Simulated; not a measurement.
# Al(110) / 1 layer Ag(110) / Al(110): resistance against film thickness, part 3 of 3

Wanted: interface resistance and thickness dependence for Al(110) / 1 layer Ag(110) / Al(110).

unnamed code; plane-wave DFT, PBE, PAW files; ballistic transport by layer matching (Landauer), zero bias; PAW set soft_1.

So far. Step 6 (With 9 layers, k-mesh 13×9×1, film layers 9): The conductance of the junction is 5.4e14 S/m², 1.2 % under the 5.5e14 S/m² of the last finished run, within the error estimates, leads' steps apart, of 8.3 and 9.8 %.

## 8. With 3 layers

A repeat with a changed input, to see how far the result depends on it.

This step: plane-wave DFT, PBE, PAW files; ballistic transport by layer matching (Landauer), zero bias; changed: scf.convergence.dr2_threshold = 1e-05, basis.ecutwfc = "600 eV", hamiltonian.hubbard = {"sites": [{"species": "Ag", "l": "d", "u_eff": 2.0}], "double_counting": "fll"}; PAW set soft_1.

System of this step: Al(110) / 3 layers Ag(110) / Al(110). The cell holds 16 atoms: 13 Al and 3 Ag. Its edges and angles: a = 2.862 Å, b = 4.048 Å, c = 23.022 Å, α = 90.0°, β = 90.0°, γ = 90.0°. It derives from Al and Ag. Regions: lead, 13 atoms (13 Al); films, 3 atoms (3 Ag). The structure is stacked along c, and the current runs across the ab planes.

Input file input.yaml:

```yaml
crystal:
  lattice:
    - [2.862347037, 0.0, 0.0]
    - [0.0, 4.04797, 0.0]
    - [0.0, 0.0, 23.0215758927]
  atoms:
    - { symbol: Al, position: [0.0, 0.0, 0.0310833091] }
    - { symbol: Al, position: [0.5, 0.5, 0.0932499273] }
    - { symbol: Al, position: [0.0, 0.0, 0.1554165455] }
    - { symbol: Al, position: [0.5, 0.5, 0.2175831636] }
    - { symbol: Al, position: [0.0, 0.0, 0.2797497818] }
    - { symbol: Al, position: [0.5, 0.5, 0.3419164] }
    - { symbol: Ag, position: [0.0, 0.0, 0.4049720364] }
    - { symbol: Ag, position: [0.5, 0.5, 0.4689166909] }
    - { symbol: Ag, position: [0.0, 0.0, 0.5328613454] }
    - { symbol: Al, position: [0.5, 0.5, 0.5959169818] }
    - { symbol: Al, position: [0.0, 0.0, 0.6580836] }
    - { symbol: Al, position: [0.5, 0.5, 0.7202502182] }
    - { symbol: Al, position: [0.0, 0.0, 0.7824168364] }
    - { symbol: Al, position: [0.5, 0.5, 0.8445834545] }
    - { symbol: Al, position: [0.0, 0.0, 0.9067500727] }
    - { symbol: Al, position: [0.5, 0.5, 0.9689166909] }
kpoints:
  mp_grid: { grid: [13, 9, 2] }
hamiltonian:
  xc: pbe
  hubbard: { sites: [{ species: Ag, l: d, u_eff: 2.0 }], double_counting: fll }
  pseudopotentials: { kind: paw, paw: { folder: soft_1 } }
scf:
  occupations: { method: fermi_dirac, width: 0.1 }
  convergence: { dr2_threshold: 1.0e-05 }
output:
  transmission:
    leads: [[0, 1]]
    kmesh: [26, 18]
    e_range: [-0.27, 0.27]
    de: 0.036
  write_potential: true
  write_density: true
  volumetric_format: npy
basis:
  ecutwfc: "600 eV"
```

The run is started by

```console
dft run input.yaml --threads 4 --pin off --max-ram 8192MiB --backend cpu --events-out ev --progress --plain --runs-dir out
```

Numbers of over 12 decimals in the logs are rounded to 6 here.

The program printed:

```text
Al: projections on atomic orbitals take those of the free atom [Ne] 3s2 3p1, of charge +0.00 (hamiltonian.pseudopotentials.projection_atoms); the dataset's partial waves leave at most 3.3e-8 of an orbital's norm unspanned inside its sphere
Ag: projections on atomic orbitals take those of the free atom [Ar 3d10] 4s2 4p6 4d10 5s1, of charge +0.00 (hamiltonian.pseudopotentials.projection_atoms); the dataset's partial waves leave at most 1.2e-5 of an orbital's norm unspanned inside its sphere
Engine: dft, aarch64-unknown-linux-gnu
Pseudopotentials: kind: paw
Pseudopotential: Al, paw, valence charge 3, recommended cutoff 420 eV (normal), soft_1/Al.paw
Pseudopotential: Ag, paw, valence charge 19, recommended cutoff 420 eV (normal), soft_1/Ag.paw
Functional definition: PBE
  parameter kappa = 0.804
  parameter beta = 0.066725
  exchange = pbe_x(kappa = kappa, mu = beta*pi^2/3)
  correlation = pbe_c(beta = beta)
Crystal: 16 atoms, lattice volume = 266.744 Å³
Basis set: ecut = 600 eV, 8837 PW (Γ)
Bands: 64, of which v1, the nominal top of the filled ones, is band 48 counted from 1 (47 counted from 0)
Symmetry: 8 space group operations
Space group: Pmmm (ITA 47), of the structure as read, at distance tolerance 6.4e-5 Å
k-points: 70 of 234
Non-local potential: Al, projectors of the file, l = 0: 2, l = 1: 2, l = 2: 1
Non-local potential: Ag, projectors of the file, l = 0: 3, l = 1: 2, l = 2: 2, l = 3: 1
PAW form: soft (Blöchl's): semilocal exchange-correlation on the pseudo side does not see the compensation charge
PAW one-centre angular grid: Al, 110 points (default); XC on 64 Gauss nodes
PAW one-centre angular grid: Ag, 590 points (default); XC on 64 Gauss nodes
Initial density: superposition of atomic densities (chi_scale 0.1, normalization cell, long waves of neutral atoms (reshape's long-wave potential 5.46 eV rms, cloud 2.66 Å wide))
Initial wavefunctions: pseudopotential atomic-orbital guess
Functional: x = pbe(κ = 0.804, μ = 0.219515), c = pbe(β = 0.066725)
SCF iter   1: F=—  HF=-29765.732084 eV  |F-HF|=—  |Δ(HF+E_count)|=         —  Δρ=8.18e-2  dr2=1.61e2  ethr=3.10e-3  ⟨swp⟩=7.5  Hψ=19404  notcnv=0  defer=15
preconditioner: auto → Kerker (q_TF=auto, 2.301 Å⁻¹)  [metal: Δε(μ)=0.005 eV  Ē_g=6.236 eV  σ=0.100 eV  W_gap=0.01  n_scr=52 (ndim 8)  ℏωp=19.3 eV  f_vac=0.000  D(μ)=6.62/eV (n_scr^D=36)]
SCF iter   2: F=—  HF=-29760.302013 eV  |F-HF|=—  |Δ(HF+E_count)|=    5.43e0  Δρ=2.86e-2  dr2=1.94e1  ethr=3.10e-3  ⟨swp⟩=3.8  Hψ=10331  notcnv=0  defer=160
SCF iter   3: F=—  HF=-29759.486838 eV  |F-HF|=—  |Δ(HF+E_count)|=   8.15e-1  Δρ=1.22e-2  dr2=9.70e0  ethr=3.10e-3  ⟨swp⟩=2.9  Hψ=8226  notcnv=0  defer=163
SCF iter   4: F=—  HF=-29759.056041 eV  |F-HF|=—  |Δ(HF+E_count)|=   4.31e-1  Δρ=3.21e-3  dr2=4.36e-1  ethr=3.10e-3  ⟨swp⟩=3.4  Hψ=5921  notcnv=0  defer=165
SCF iter   5: F=—  HF=-29759.034789 eV  |F-HF|=—  |Δ(HF+E_count)|=   2.13e-2  Δρ=1.42e-3  dr2=8.97e-3  ethr=4.54e-4  ⟨swp⟩=2.5  Hψ=5596  notcnv=0  defer=167
SCF iter   6: F=—  HF=-29759.034141 eV  |F-HF|=—  |Δ(HF+E_count)|=   6.48e-4  Δρ=5.67e-4  dr2=1.21e-3  ethr=9.35e-6  ⟨swp⟩=2.0  Hψ=6924  notcnv=0  defer=166
SCF iter   7: F=—  HF=-29759.033962 eV  |F-HF|=—  |Δ(HF+E_count)|=   1.79e-4  Δρ=1.59e-4  dr2=7.68e-4  ethr=1.27e-6  ⟨swp⟩=2.0  Hψ=6396  notcnv=0  defer=166
SCF iter   8: F=—  HF=-29759.033941 eV  |F-HF|=—  |Δ(HF+E_count)|=   2.05e-5  Δρ=7.08e-5  dr2=7.12e-5  ethr=8.01e-7  ⟨swp⟩=1.0  Hψ=4308  notcnv=0  defer=166
SCF iter   9: F=-29759.033931 eV  HF=-29759.033937 eV  |F-HF|=6.43e-6  |Δ(HF+E_count)|=   4.13e-6  Δρ=1.99e-5  dr2=6.74e-6  ethr=1.04e-8  ⟨swp⟩=11.4  Hψ=17059  notcnv=0
SCF 1 converged in 9 iterations: F = -29759.033931 eV  dr2 = 6.74e-6
[...]
SCF converged after 9 iterations
Free energy (F): -29759.033931 eV
Harris-Foulkes:  -29759.033937 eV  (|F-HF|=6.43e-6)
Internal energy: -29758.822256 eV  (E = F + TS)
E sigma→0 (E₀):  -29758.928093 eV
Entropy (-TS):   -0.211675 eV (-13.230 meV/atom)
Fermi energy:    9.743144 eV
--- Per-component energies (eV) ---
  E_band       = -971.178470
  E_kinetic    = 1695.299476
  E_local      = -51972.777526  (includes V_loc(G=0)·N_el)
  E_nonlocal   = 224.200757
  E_hartree    = 25819.083894
  E_xc         = -967.347014
  E_vxc        = -983.640073  (∫ρ·V_xc dr)
  E_hubbard    = 0.505223  (on-site DFT+U / exact-exchange correction)
  E_vhub       = -28.476583  (the Hubbard potential's part of the band-sum identity)
  E_paw        = -17967.745414  (= ΣΔE_a)
  E_vpaw       = -1544.769441  (= ΣTr[D̂ρ^β])
  E_aug_tail   = 0.000236  (compensation charges beyond the density's cutoff)
  E_ewald      = 13409.958112
  E_smearing   = -0.211675  (= −TS)
  E_closure    = 0.000000  (closes the sum)
  Σ components = -29759.033931   (vs F -29759.033931, Δ=0.00e0)
--- Band table (eV; the first three rows and the last of 70) ---
  k-point 0: bands = [... 44 lower, 8.9049, 8.9585, 9.5139, 9.6904, 9.7393, 10.0323, 10.5158, 10.5480, ... 12 higher]
  k-point 1: bands = [... 44 lower, 8.5340, 9.0890, 9.1030, 9.6950, 9.6999, 10.4878, 11.0804, 11.1265, ... 12 higher]
  k-point 2: bands = [... 44 lower, 9.4545, 9.5781, 9.6724, 9.7073, 10.0850, 10.4553, 11.0704, 11.0941, ... 12 higher]
  k-point 69: bands = [... 44 lower, 7.4517, 7.8238, 7.8843, 7.9905, 8.4193, 8.5371, 8.7395, 9.2271, ... 12 higher]
Occupation matrices written to <dir>
Error: transmission: the Hubbard projectors reach 10.4 Å along the current, further than the layers of crystal 0 that repeat its middle period. If it is a lead, lay that much of it and a period more on either side. If it is a film or a barrier, name the leads in `output.transmission.leads`
```

Run time: 47 s. Hardware: 4 threads of Arm Neoverse V1, shared host; peak memory 2.6 GiB.

Residual by cycle:

cycle, log10 residual and a bar from the least value:
```
        1        2.2 ##############################
        2        1.3 ##########################
        3        1.0 #########################
        4       -0.4 ####################
        5       -2.0 #############
        6       -2.9 #########
        7       -3.1 ########
        8       -4.1 ####
        9       -5.2
```

The run ended with an error.

After 9 cycles the residual stands at 6.7e-6.

The program's message: “Error: transmission: the Hubbard projectors reach 10.4 Å along the current, further than the layers of crystal 0 that repeat its middle period. If it is a lead, lay that much of it and a period more o …”

## 9. Summary of results

```
area resistance, 1 layer  : 0.382 fΩ m²
area resistance, 3 layers : 0.929 fΩ m²
area resistance, 5 layers : 1.16 fΩ m²
area resistance, 7 layers : 1.14 fΩ m²
area resistance, 9 layers : 1.16 fΩ m²
```

In words: The stack adds 0.38 fΩ m² with 1 layer and 1.2 fΩ m² with 9. From 3 to 9 layers it grows by 25 %, though no single step exceeds the two runs' error estimates together; nothing scatters inside a perfect film, so this is no ohmic growth. Atoms sit on ideal sites and aren't relaxed. The program's error estimates for the conductances, leads' steps apart, run from 4.6 to 9.8 %. Ag(110) is compressed by 0.94 % in plane to fit Al(110).

[Logs are printed without paths, hosts, clocks, repeated set-up lines and the standing remarks that a program may print on its own settings, such as how far it seeks lower states.]

[Hosts, paths, dates, database ids (printed as entryN), source tags and the programs' standing remarks are cut or masked in the printed files.]
